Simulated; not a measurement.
1T-SnBr2 monolayer: electronic bands.

Method: plane-wave DFT, PBE-D3(BJ), built-in PAW. Settings: cutoff 420 eV, 18×18×1 k-mesh, smearing width 0.02585 eV, 1 layers, stack 1T-SnBr2 monolayer. The program's warnings: xc potential rough in thin density. Semilocal functionals give gaps that are too small, and excitons are not included. The field series itself is without spin-orbit coupling.

Electronic bands along the path, in eV, zero at the Fermi level of the run, which the smearing sets inside the gap:

```csv
point,band 11,band 12,band 13,band 14,band 15,band 16,band 17,band 18
Γ,-2.74,-2.61,-2.61,-1.62,1.09,2.58,2.58,4.75
halfway,-3.23,-2.75,-2.57,-1.26,1.82,2.75,2.94,5.29
M,-3.54,-2.73,-2.66,-1.62,1.93,3.14,3.32,5.00
halfway,-3.66,-2.81,-2.71,-1.34,2.36,2.94,3.36,5.52
K,-3.94,-2.79,-2.79,-1.18,2.76,2.76,3.45,6.57
halfway,-3.12,-2.84,-2.64,-1.19,2.33,2.39,3.07,5.58
Γ,-2.74,-2.61,-2.61,-1.62,1.09,2.58,2.58,4.75
```

Q: Describe the result.

The 28 valence electrons fill 14 bands exactly, which allows a gap. The path shows an indirect gap of 2.27 eV (valence top at K, conduction bottom at Γ). The least direct gap is 2.71 eV.

Wall times in the study that this comes from, which may hold more runs than are used here (SnBr2, 3 atoms, cutoff 420 eV), all on 4 threads of Intel Xeon Platinum 8488C (Sapphire Rapids), shared host:

| run | level | k-mesh | runs | wall time |
| --- | --- | --- | --- | --- |
| cell relaxation | PBE-D3(BJ) | 12×12×1 | 1 | 25 s |
| SCF, bands and DOS | PBE-D3(BJ) | 18×18×1 | 2 | 11 s each |
| SCF and bands | PBE-D3(BJ) | 18×18×1 | 4 | 6.8 to 7 s each |
| relaxation of atoms | PBE-D3(BJ) | 12×12×1 | 2 | 5.8 to 7.4 s each |
| SCF and bands | PBE, spin-orbit | 12×12×1 | 2 | 21 to 22 s each |
| SCF and bands (altered settings) | PBE-D3(BJ) | 18×18×1 | 1 | 6.6 s |
| SCF and bands (altered settings) | RPBE+D3(BJ) | 18×18×1 | 1 | 83 s |

[Logs are printed without paths, hosts, clocks, repeated set-up lines and the standing remarks that a program may print on its own settings, such as how far it seeks lower states.]

[Hosts, paths, dates, database ids (printed as entryN), source tags and the programs' standing remarks are cut or masked in the printed files.]

[Maps of the electrostatic potential energy from the program leave out the sawtooth potential of an applied field or a dipole correction, so their vacuum need not be flat; planar profiles and work functions include it.]
